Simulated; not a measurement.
# Thickness series of a ZrC/YN/Sc junction

How fast does the current through ZrC/YN/Sc fall with each added layer? The lower electrode is ZrC rock salt(111), the upper one Sc hcp(0001); the barrier is YN rock salt(111) (Y and N faces). In the first transport cell, after relaxation, the nearest pair of electrode and barrier is C–Y at 2.50 Å, at a slant, at the lower face and Sc–N at 2.20 Å, at a slant, at the upper one. All share a net of side 3.33 Å, which strains the lower electrode by +0.0 %, the upper one by +0.3 % and the barrier by -4.1 %, against typed lattice constants near PBE's. The first steps treat the bulk electrodes alone.

Program: an electronic-structure code. Level of theory: PBE DFT, plane waves, PAW files, in the first sound run; inputs show where later runs differ. Results are calculated unless marked as measured.

### 1. Set-up

Symmetry: Fm-3m, No. 225, cubic system. Conventional cell: a = 4.710 Å, b = 4.710 Å, c = 4.710 Å, α = 90.00°, β = 90.00°, γ = 90.00°. Zr has 6 C at 2.35 Å nearest. C has 6 Zr at 2.35 Å nearest. Farther neighbours are not listed.

### 2. Layer spacing of the electrode, 6 atoms, electrode ZrC rock salt(111)

The electrode is held to the junction's net and relaxed along the normal; its spacing is used for the ideal lead layers.

Input file input.yaml:

```yaml
crystal:
  lattice:
    - [3.33, 0.0, 0.0]
    - [-1.665, 2.8838645946, 0.0]
    - [0.0, 0.0, 8.1587702258]
  atoms:
    - { symbol: Zr, position: [0.0, 0.0, 0.0] }
    - { symbol: C, position: [0.3333333333, 0.6666666667, 0.1666666667] }
    - { symbol: Zr, position: [0.6666666667, 0.3333333333, 0.3333333333] }
    - { symbol: C, position: [0.0, 0.0, 0.5] }
    - { symbol: Zr, position: [0.3333333333, 0.6666666667, 0.6666666667] }
    - { symbol: C, position: [0.6666666667, 0.3333333333, 0.8333333333] }
kpoints:
  mp_grid: { grid: [12, 12, 4] }
scf:
  occupations: { method: fermi_dirac, width: 0.1 }
  max_iter: 150
hamiltonian:
  xc: pbe
relax:
  f_tol: 0.01
  max_steps: 40
  cell: { fix: [a, b, angles] }
```

Run with:

```sh
> dft run input.yaml --threads 4 --pin off --max-ram 10240MiB --backend cpu --events-out ev --progress --plain --runs-dir out
```

Numbers of over 12 decimals in the logs are rounded to 6 here.

The program printed:

```text
Engine: dft, aarch64-unknown-linux-gnu
Pseudopotentials: kind: paw
Pseudopotential: Zr, paw, valence charge 12, recommended cutoff 420 eV (normal), Zr.paw
Pseudopotential: C, paw, valence charge 4, recommended cutoff 420 eV (normal), C.paw
Functional definition: PBE
  parameter kappa = 0.804
  parameter beta = 0.066725
  exchange = pbe_x(kappa = kappa, mu = beta*pi^2/3)
  correlation = pbe_c(beta = beta)
Crystal: 6 atoms, lattice volume = 78.351 Å³
Basis set: ecut = 420 eV, 1563 PW (Γ), exchange–correlation on 48×48×120 points (8 copies of the dense FFT grid, shifted against one another)
Bands: 30, of which v1, the nominal top of the filled ones, is band 24 counted from 1 (23 counted from 0)
Symmetry: 36 space group operations
Space group: R-3m (ITA 166), of the structure as read, at distance tolerance 4.3e-5 Å
k-points: 69 of 576
Non-local potential: Zr, projectors of the file, l = 0: 3, l = 1: 2, l = 2: 2, l = 3: 2
Non-local potential: C, projectors of the file, l = 0: 2, l = 1: 2, l = 2: 1
PAW form: soft (Blöchl's): semilocal exchange-correlation on the pseudo side does not see the compensation charge
PAW one-centre angular grid: Zr, 590 points (default); XC on 64 Gauss nodes
PAW one-centre angular grid: C, 110 points (default); XC on 64 Gauss nodes
Initial density: superposition of atomic densities (neutral atoms: chi_scale 0, normalization atom), corrected by the library's trained network
Initial wavefunctions: pseudopotential atomic-orbital guess
Functional: x = pbe(κ = 0.804, μ = 0.219515), c = pbe(β = 0.066725)
SCF iter   1: F=—  HF=-13309.503495 eV  |F-HF|=—  |Δ(HF+E_count)|=         —  Δρ=1.38e-3  dr2=1.43e-3  ethr=1.77e-3  ⟨swp⟩=4.2  Hψ=8009  notcnv=0
preconditioner: auto → Kerker (q_TF=auto, 2.514 Å⁻¹)  [metal: Δε(μ)=0.090 eV  Ē_g=16.613 eV  σ=0.100 eV  W_gap=0.22  n_scr=24 (ndim 8)  ℏωp=27.2 eV  f_vac=0.000  D(μ)=0.91/eV (n_scr^D=2)]
SCF iter   2: F=—  HF=-13309.501703 eV  |F-HF|=—  |Δ(HF+E_count)|=   1.79e-3  Δρ=5.48e-4  dr2=8.00e-5  ethr=2.99e-6  ⟨swp⟩=2.0  Hψ=4199  notcnv=0
SCF iter   3: F=—  HF=-13309.501772 eV  |F-HF|=—  |Δ(HF+E_count)|=   6.84e-5  Δρ=2.47e-4  dr2=1.41e-5  ethr=1.67e-7  ⟨swp⟩=2.0  Hψ=2618  notcnv=0
SCF iter   4: F=—  HF=-13309.501787 eV  |F-HF|=—  |Δ(HF+E_count)|=   1.52e-5  Δρ=2.69e-5  dr2=4.22e-7  ethr=2.93e-8  ⟨swp⟩=2.9  Hψ=3640  notcnv=0
iter 5 did not close the SCF: its close was put off for the readings that it lacked (scf_convergence_deferred on its scf_iter line)
SCF iter   5: F=-13309.501787 eV  HF=-13309.501787 eV  |F-HF|=7.98e-9  |Δ(HF+E_count)|=   1.74e-8  Δρ=9.15e-6  dr2=4.35e-8  ethr=8.80e-10  ⟨swp⟩=2.3  Hψ=3210  notcnv=0
SCF iter   6: F=-13309.501787 eV  HF=-13309.501787 eV  |F-HF|=3.07e-10  |Δ(HF+E_count)|=   1.52e-8  Δρ=1.54e-6  dr2=7.87e-10  ethr=9.06e-11  ⟨swp⟩=2.0  Hψ=6613  notcnv=0
SCF 1 converged in 6 iterations: F = -13309.501787 eV  dr2 = 7.87e-10
  greatest PAW one-centre occupation: 0.996 electrons in one spin orbital (limit 2), on the Zr atom at site 4 (counted from 0), in its partial waves of l = 0
relax step   1: F+E_penalty+E_count = -13309.50178707 eV  Δ(F+E_penalty+E_count) = +0.000e0 eV  max|allowed force component| = 5.857e-26 eV/Å  Δτ_max = 0.0000 Å  P = -0.108 GPa  Ω = 78.351 Å³  fix = [a, b, alpha, beta, gamma]  reactions: a -0.087, b -0.087 GPa  (6 SCF iters, dr2 threshold 1.00e-7 eV, accepted)
Crystal: 6 atoms, lattice volume = 78.276 Å³
Initial density: handed on by an earlier stage of this run
Initial wavefunctions: those handed on with the density
iter 1 solved again at ethr=5.61e-8 eV; its pass at ethr=3.10e-3 eV (dr2=2.69e-5 eV) is discarded
SCF iter   1: F=—  HF=-13309.501860 eV  |F-HF|=—  |Δ(HF+E_count)|=         —  Δρ=1.56e-4  dr2=2.28e-5  ethr=5.61e-8  ⟨swp⟩=2.0  Hψ=10192  notcnv=0
preconditioner: auto → Kerker (q_TF=auto, 2.515 Å⁻¹)  [metal: Δε(μ)=0.087 eV  Ē_g=16.614 eV  σ=0.100 eV  W_gap=0.21  n_scr=24 (ndim 8)  ℏωp=27.2 eV  f_vac=0.000  D(μ)=0.91/eV (n_scr^D=2)]
SCF iter   2: F=—  HF=-13309.501855 eV  |F-HF|=—  |Δ(HF+E_count)|=   5.83e-6  Δρ=4.54e-5  dr2=1.24e-6  ethr=4.75e-8  ⟨swp⟩=2.0  Hψ=2893  notcnv=0
SCF iter   3: F=—  HF=-13309.501854 eV  |F-HF|=—  |Δ(HF+E_count)|=   1.74e-7  Δρ=2.03e-5  dr2=2.27e-7  ethr=2.59e-9  ⟨swp⟩=2.3  Hψ=2703  notcnv=0
SCF iter   4: F=-13309.501854 eV  HF=-13309.501854 eV  |F-HF|=1.62e-10  |Δ(HF+E_count)|=   2.16e-8  Δρ=2.59e-6  dr2=4.69e-9  ethr=1.18e-10  ⟨swp⟩=4.0  Hψ=7283  notcnv=0
SCF 2 converged in 4 iterations: F = -13309.501854 eV  dr2 = 4.69e-9
relax step   2: F+E_penalty+E_count = -13309.50185440 eV  Δ(F+E_penalty+E_count) = -6.733e-5 eV  max|allowed force component| = 3.264e-27 eV/Å  Δτ_max = 0.0000 Å  P = +0.105 GPa  Ω = 78.276 Å³  energy of the carried Pulay correction = +9.224e-5 eV  fix = [a, b, alpha, beta, gamma]  (4 SCF iters, dr2 threshold 5.69e-8 eV, rejected (line search))
Crystal: 6 atoms, lattice volume = 78.323 Å³
iter 1 solved again at ethr=2.14e-8 eV; its pass at ethr=3.10e-3 eV (dr2=1.03e-5 eV) is discarded
SCF iter   1: F=—  HF=-13309.501836 eV  |F-HF|=—  |Δ(HF+E_count)|=         —  Δρ=9.75e-5  dr2=8.85e-6  ethr=2.14e-8  ⟨swp⟩=2.0  Hψ=10205  notcnv=0
preconditioner: auto → Kerker (q_TF=auto, 2.514 Å⁻¹)  [metal: Δε(μ)=0.086 eV  Ē_g=16.613 eV  σ=0.100 eV  W_gap=0.21  n_scr=24 (ndim 8)  ℏωp=27.2 eV  f_vac=0.000  D(μ)=0.91/eV (n_scr^D=2)]
SCF iter   2: F=—  HF=-13309.501834 eV  |F-HF|=—  |Δ(HF+E_count)|=   2.11e-6  Δρ=2.82e-5  dr2=4.59e-7  ethr=1.84e-8  ⟨swp⟩=2.0  Hψ=2893  notcnv=0
SCF iter   3: F=—  HF=-13309.501834 eV  |F-HF|=—  |Δ(HF+E_count)|=   3.83e-7  Δρ=1.24e-5  dr2=8.10e-8  ethr=9.57e-10  ⟨swp⟩=2.3  Hψ=2671  notcnv=0
SCF iter   4: F=—  HF=-13309.501834 eV  |F-HF|=—  |Δ(HF+E_count)|=   8.35e-9  Δρ=1.52e-6  dr2=1.64e-9  ethr=1.69e-10  ⟨swp⟩=2.9  Hψ=3823  notcnv=0
SCF iter   5: F=-13309.501834 eV  HF=-13309.501834 eV  |F-HF|=0.00e0  |Δ(HF+E_count)|=  1.95e-10  Δρ=3.00e-7  dr2=4.97e-11  ethr=1.00e-12  ⟨swp⟩=3.1  Hψ=8509  notcnv=0
SCF 3 converged in 5 iterations: F = -13309.501834 eV  dr2 = 4.97e-11
relax step   3: F+E_penalty+E_count = -13309.50183405 eV  Δ(F+E_penalty+E_count) = -4.697e-5 eV  max|allowed force component| = 1.996e-28 eV/Å  Δτ_max = 0.0000 Å  P = -0.030 GPa  Ω = 78.323 Å³  energy of the carried Pulay correction = +3.402e-5 eV  fix = [a, b, alpha, beta, gamma]  reactions: a -0.044, b -0.044 GPa  (5 SCF iters, accepted)
Initial wavefunctions: pseudopotential atomic-orbital guess (no wavefunctions were taken with the density)
iter 1 solved again at ethr=3.94e-8 eV; its pass at ethr=3.10e-3 eV (dr2=1.89e-5 eV) is discarded
SCF iter   1: F=—  HF=-13309.501774 eV  |F-HF|=—  |Δ(HF+E_count)|=         —  Δρ=2.17e-6  dr2=5.09e-10  ethr=3.94e-8  ⟨swp⟩=3.3  Hψ=13596  notcnv=0
eigensolver tolerance schedule: the retry pair's looser diagonalisation over-reported the residual by 37145.38 of it (diagonalisation noise at 0.89 of the residual, at the tolerance the schedule requests for it); recorded, not acted on — ethr = c·dr2/N_el stays at c = 1.0e-1
SCF iter   2: F=—  HF=-13309.501774 eV  |F-HF|=—  |Δ(HF+E_count)|=   8.95e-7  Δρ=1.20e-6  dr2=1.47e-10  ethr=1.06e-12  ⟨swp⟩=3.4  Hψ=4489  notcnv=0
SCF iter   3: F=-13309.501774 eV  HF=-13309.501774 eV  |F-HF|=1.82e-12  |Δ(HF+E_count)|=  5.44e-10  Δρ=1.17e-7  dr2=2.50e-12  ethr=1.00e-12  ⟨swp⟩=4.0  Hψ=6499  notcnv=0
SCF 4 converged in 3 iterations: F = -13309.501774 eV  dr2 = 2.50e-12
relax step   4: F+E_penalty+E_count = -13309.50177358 eV  Δ(F+E_penalty+E_count) = +6.046e-5 eV  max|allowed force component| = 4.289e-27 eV/Å  Δτ_max = 0.0000 Å  P = -0.030 GPa  Ω = 78.323 Å³  fix = [a, b, alpha, beta, gamma]  reactions: a -0.045, b -0.045 GPa  stress off target by 1.43e-3 GPa on what of the cell is left free  SCF on the basis re-selected at this cell (its energy is not comparable with the rows above)  (3 SCF iters)
basis re-selected at this cell: Δ(F+E_penalty+E_count) = +6.046e-5 eV, ΔP = -0.001 GPa vs the last step (what re-selecting the basis moved, of the pressure what is left beyond the Pulay correction that the steps carried, after the strain that the cell walked since its last selection, with what the two solves' SCF thresholds leave and, on support functions, any second-order correction that the steps lacked; it is no m [...]
SCF converged after 3 iterations
Free energy (F): -13309.501774 eV
Harris-Foulkes:  -13309.501774 eV  (|F-HF|=1.82e-12)
Internal energy: -13309.470842 eV  (E = F + TS)
E sigma→0 (E₀):  -13309.486308 eV
Entropy (-TS):   -0.030932 eV (-5.155 meV/atom)
Fermi energy:    14.786617 eV
--- Per-component energies (eV) ---
  E_band       = -150.969471
  E_kinetic    = 1266.574692
  E_local      = -1792.846404  (includes V_loc(G=0)·N_el)
  E_nonlocal   = 313.140960
  E_hartree    = 538.134614
  E_xc         = -633.987875
  E_vxc        = -757.912926  (∫ρ·V_xc dr)
  E_paw        = -9155.955961  (= ΣΔE_a)
  E_vpaw       = -256.195137  (= ΣTr[D̂ρ^β])
  E_aug_tail   = 0.000102  (compensation charges beyond the density's cutoff)
  E_ewald      = -3844.530970
  E_smearing   = -0.030932  (= −TS)
  E_closure    = 0.000000  (closes the sum)
  Σ components = -13309.501774   (vs F -13309.501774, Δ=0.00e0)
--- Forces (eV/Å), atoms counted from 1 ---
  atom   1  Zr    -0.00000000     0.00000000     0.00000000
  atom   2  C      0.00000000     0.00000000     0.00000000
  atom   3  Zr    -0.00000000    -0.00000000    -0.00000000
  atom   4  C      0.00000000    -0.00000000     0.00000000
  atom   5  Zr    -0.00000000     0.00000000     0.00000000
  atom   6  C      0.00000000     0.00000000     0.00000000
  max |Σ_I F_I| component: 3.97e-27 eV/Å
--- Stress (GPa, compression-positive) ---
       -0.044866       0.000000      -0.000000
       -0.000000      -0.044866      -0.000000
       -0.000000      -0.000000      -0.001429
  P = ⅓ Tr σ = -0.0304 GPa (-0.304 kbar)
--- Relaxed structure (3 steps of the walk, 2 accepted, 1 SCFs on fresh bases) ---
  F+E_penalty+E_count = -13309.50177358 eV   max|allowed force component| = 4.289e-27 eV/Å   (the final SCF, on the basis selected at the relaxed cell)
  cell:  # Å, volume = 78.3234 Å³
    - [3.330000, 0, 0]
    - [-1.665000, 2.883865, 0]
    - [0, 0, 8.155906]
  atoms:
    - { symbol: Zr, position: [0, 0, 0] }
    - { symbol: C, position: [0.333333, 0.666667, 0.166667] }
    - { symbol: Zr, position: [0.666667, 0.333333, 0.333333] }
    - { symbol: C, position: [0, 0, 0.500000] }
    - { symbol: Zr, position: [0.333333, 0.666667, 0.666667] }
    - { symbol: C, position: [0.666667, 0.333333, 0.833333] }
```

The job ended after 6.5 s (4 threads of Arm Neoverse V2, shared host; peak memory 0.46 GiB).

Little changed from the start: no atom moved by 0.005 Å and no cell edge by 0.1 %.

This step gave:

- free energy: -13309.5018 eV
- Fermi energy: 14.79 eV
- pressure: -0.03039 GPa

### 3. The strained electrode, 2 atoms, electrode Sc hcp(0001)

System of this step: Sc. Symmetry: P6_3/mmc, No. 194, hexagonal system. Conventional cell: a = 3.330 Å, b = 3.330 Å, c = 5.149 Å, α = 90.00°, β = 90.00°, γ = 120.00°. Nearest to Sc lie 12 Sc at 3.21 to 3.33 Å.

The electrode is held to the junction's net and relaxed along the normal; its spacing is used for the ideal lead layers.

input.yaml, the sections that differ from step 2:

```yaml
crystal:
  lattice:
    - [3.33, 0.0, 0.0]
    - [-1.665, 2.8838645946, 0.0]
    - [0.0, 0.0, 5.1491204819]
  atoms:
    - { symbol: Sc, position: [0.0, 0.0, 0.0] }
    - { symbol: Sc, position: [0.3333333333, 0.6666666667, 0.5] }
kpoints:
  mp_grid: { grid: [12, 12, 6] }
# scf, hamiltonian, relax: as in step 2
```

The program printed:

```text
[...]
Crystal: 2 atoms, lattice volume = 49.448 Å³
Basis set: ecut = 420 eV, 965 PW (Γ), exchange–correlation on 48×48×72 points (8 copies of the dense FFT grid, shifted against one another)
Bands: 15, of which v1, the nominal top of the filled ones, is band 11 counted from 1 (10 counted from 0)
Symmetry: 24 space group operations
[...]
k-points: 76 of 864
[...]
SCF iter   1: F=—  HF=-4271.683364 eV  |F-HF|=—  |Δ(HF+E_count)|=         —  Δρ=1.86e-3  dr2=1.58e-3  ethr=1.77e-3  ⟨swp⟩=3.1  Hψ=4647  notcnv=0
[...]
SCF iter   6: F=-4271.682647 eV  HF=-4271.682647 eV  |F-HF|=6.37e-12  |Δ(HF+E_count)|=   5.46e-9  Δρ=8.66e-7  dr2=2.50e-10  ethr=2.50e-11  ⟨swp⟩=1.0  Hψ=3499  notcnv=0
SCF 1 converged in 6 iterations: F = -4271.682647 eV  dr2 = 2.50e-10
[...]
relax step   1: F+E_penalty+E_count = -4271.68264711 eV  Δ(F+E_penalty+E_count) = +0.000e0 eV  max|allowed force component| = 7.864e-17 eV/Å  Δτ_max = 0.0000 Å  P = -0.025 GPa  Ω = 49.448 Å³  fix = [a, b, alpha, beta, gamma]  reactions: a -0.287, b -0.287 GPa  (6 SCF iters, dr2 threshold 1.00e-7 eV, accepted)
Crystal: 2 atoms, lattice volume = 49.688 Å³
Basis set: ecut = 420 eV, 977 PW (Γ), exchange–correlation on 48×48×72 points (8 copies of the dense FFT grid, shifted against one another)
[...]
SCF iter   6: F=-4271.683001 eV  HF=-4271.683001 eV  |F-HF|=9.09e-13  |Δ(HF+E_count)|=  1.82e-12  Δρ=2.34e-8  dr2=1.19e-13  ethr=1.00e-12  ⟨swp⟩=1.0  Hψ=2584  notcnv=0
SCF 2 converged in 6 iterations: F = -4271.683001 eV  dr2 = 1.19e-13
relax step   2: F+E_penalty+E_count = -4271.68300107 eV  Δ(F+E_penalty+E_count) = -3.540e-4 eV  max|allowed force component| = 6.014e-17 eV/Å  Δτ_max = 0.0000 Å  P = -0.274 GPa  Ω = 49.688 Å³  energy of the carried Pulay correction = -3.462e-5 eV  fix = [a, b, alpha, beta, gamma]  reactions: a -0.421, b -0.421 GPa  (6 SCF iters, dr2 threshold 2.00e-7 eV, accepted)
[...]
SCF iter   7: F=-4271.683038 eV  HF=-4271.683038 eV  |F-HF|=1.82e-12  |Δ(HF+E_count)|=    0.00e0  Δρ=1.88e-10  dr2=1.22e-17  ethr=1.00e-12  ⟨swp⟩=1.3  Hψ=2608  notcnv=0
SCF 3 converged in 7 iterations: F = -4271.683038 eV  dr2 = 1.22e-17
relax step   3: F+E_penalty+E_count = -4271.68303798 eV  Δ(F+E_penalty+E_count) = -3.690e-5 eV  max|allowed force component| = 7.401e-17 eV/Å  Δτ_max = 0.0000 Å  P = -0.274 GPa  Ω = 49.688 Å³  fix = [a, b, alpha, beta, gamma]  reactions: a -0.421, b -0.421 GPa  stress off target by 2.15e-2 GPa on what of the cell is left free  SCF on the basis re-selected at this cell (its energy is not comparable with the rows above)  (7 SCF iters)
basis re-selected at this cell: Δ(F+E_penalty+E_count) = -3.690e-5 eV, ΔP = -0.000 GPa vs the last step (what re-selecting the basis moved, of the pressure what is left beyond the Pulay correction that the steps carried, after the strain that the cell walked since its last selection, with what the two solves' SCF thresholds leave and, on support functions, any second-order correction that the steps lacked; it is no m [...]
SCF converged after 7 iterations
Free energy (F): -4271.683038 eV
[...]
Internal energy: -4271.557945 eV  (E = F + TS)
E sigma→0 (E₀):  -4271.620492 eV
Entropy (-TS):   -0.125093 eV (-62.546 meV/atom)
Fermi energy:    9.163564 eV
[...]
--- Stress (GPa, compression-positive) ---
       -0.421368       0.000000       0.000000
       -0.000000      -0.421368       0.000000
        0.000000       0.000000       0.021489
  P = ⅓ Tr σ = -0.2737 GPa (-2.737 kbar)
--- Relaxed structure (2 steps of the walk, 2 accepted, 1 SCFs on fresh bases) ---
[...]
cell:  # Å, volume = 49.6877 Å³
    - [3.330000, 0, 0.0]
    - [-1.665000, 2.883865, 0.0]
    - [0.0, 0.0, 5.174036]
  atoms:
    - { symbol: Sc, position: [9.251858539620032e-18, -5.0885221963063393e-17, 0] }
    - { symbol: Sc, position: [0.333333, 0.666667, 0.5] }
```

Wall time 2.2 s (4 threads); peak memory 0.36 GiB; 7.5 s of CPU time.

The steps of the relaxation:

```csv
step,energy less that of the first step (eV),largest force component (eV/Å),pressure (GPa),volume (Å³)
1,0.0000,0.0000,-0.02,49.45
2,-0.0004,0.0000,-0.27,49.69
3*,-0.0004,0.0000,-0.27,49.69
```

Relaxation steps marked * repeat the geometry before them on a plane-wave basis chosen anew for their cell, so energy and pressure can jump there.

Forces are held to the 24 operations that the run works with; a distortion that breaks them can't arise in this run.

| conventional cell, symmetrised | before | after | change |
| --- | --- | --- | --- |
| a (Å) | 3.330 | 3.330 | -0.0 % |
| b (Å) | 3.330 | 3.330 | -0.0 % |
| c (Å) | 5.149 | 5.174 | +0.5 % |
| volume (Å³/atom) | 24.72 | 24.84 | +0.5 % |

Final coordinates:

```xyz
2
Lattice="3.3300 0.0000 0.0000 -1.6650 2.8839 0.0000 0.0000 0.0000 5.1740" Properties=species:S:1:pos:R:3 pbc="T T T"
Sc    0.0000    0.0000    0.0000
Sc    0.0000    1.9226    2.5870
```

Numbers from this step:

| Property | Result |
| --- | --- |
| free energy | -4271.6830 eV |
| Fermi energy | 9.164 eV |
| pressure | -0.2737 GPa |

(Part 1 of 6 ends here.)

[Logs are printed without paths, hosts, clocks, repeated set-up lines and the standing remarks that a program may print on its own settings, such as how far it seeks lower states.]

[Hosts, paths, dates, database ids (printed as entryN), source tags and the programs' standing remarks are cut or masked in the printed files.]
